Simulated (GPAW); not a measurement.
Entries from a set of simulations; values are calculated unless marked as measured.

### Li/Ru(0001): work function by functional and basis

The cell holds 5 atoms: 4 Ru and 1 Li. Its edges and angles: a = 2.700 Å, b = 2.700 Å, c = 24.833 Å, α = 90.0°, β = 90.0°, γ = 60.0°. Vacuum lies along c.

| Item | Value |
| --- | --- |
| method | GPAW, PAW setups; slab in vacuum (and 2 further levels or steps) |
| program | GPAW 26.7.0 |
| settings of one run | mode pw, cutoff 400 eV, PBE, k mesh (13, 13), fermi-dirac smearing, smearing width 0.1 eV, nbands 300, dipole on, probe 5.8 Å |
| cost | 10 runs, 2.5 h in all on 1 thread of Arm Neoverse V1, shared host (the runs of this entry) |
| notes | The in-plane lattice was kept as typed, which isn’t the functional’s own and leaves some strain; spin-orbit coupling and temperature are left out. |
| work function, upper and lower face | 3.717 and 5.062 eV |
| dipole along the normal | 0.0470 e Å |

With plane waves and PBE the work function is 3.72 eV on the upper face and 5.06 eV on the lower. The two faces differ by 1.3 eV, the step that the slab's dipole makes (e p/(ε0 A) gives 1.3 eV), so the dipole layer is needed.

[Hosts, paths, dates, database ids (printed as entryN), source tags and the programs' standing remarks are cut or masked in the printed files.]
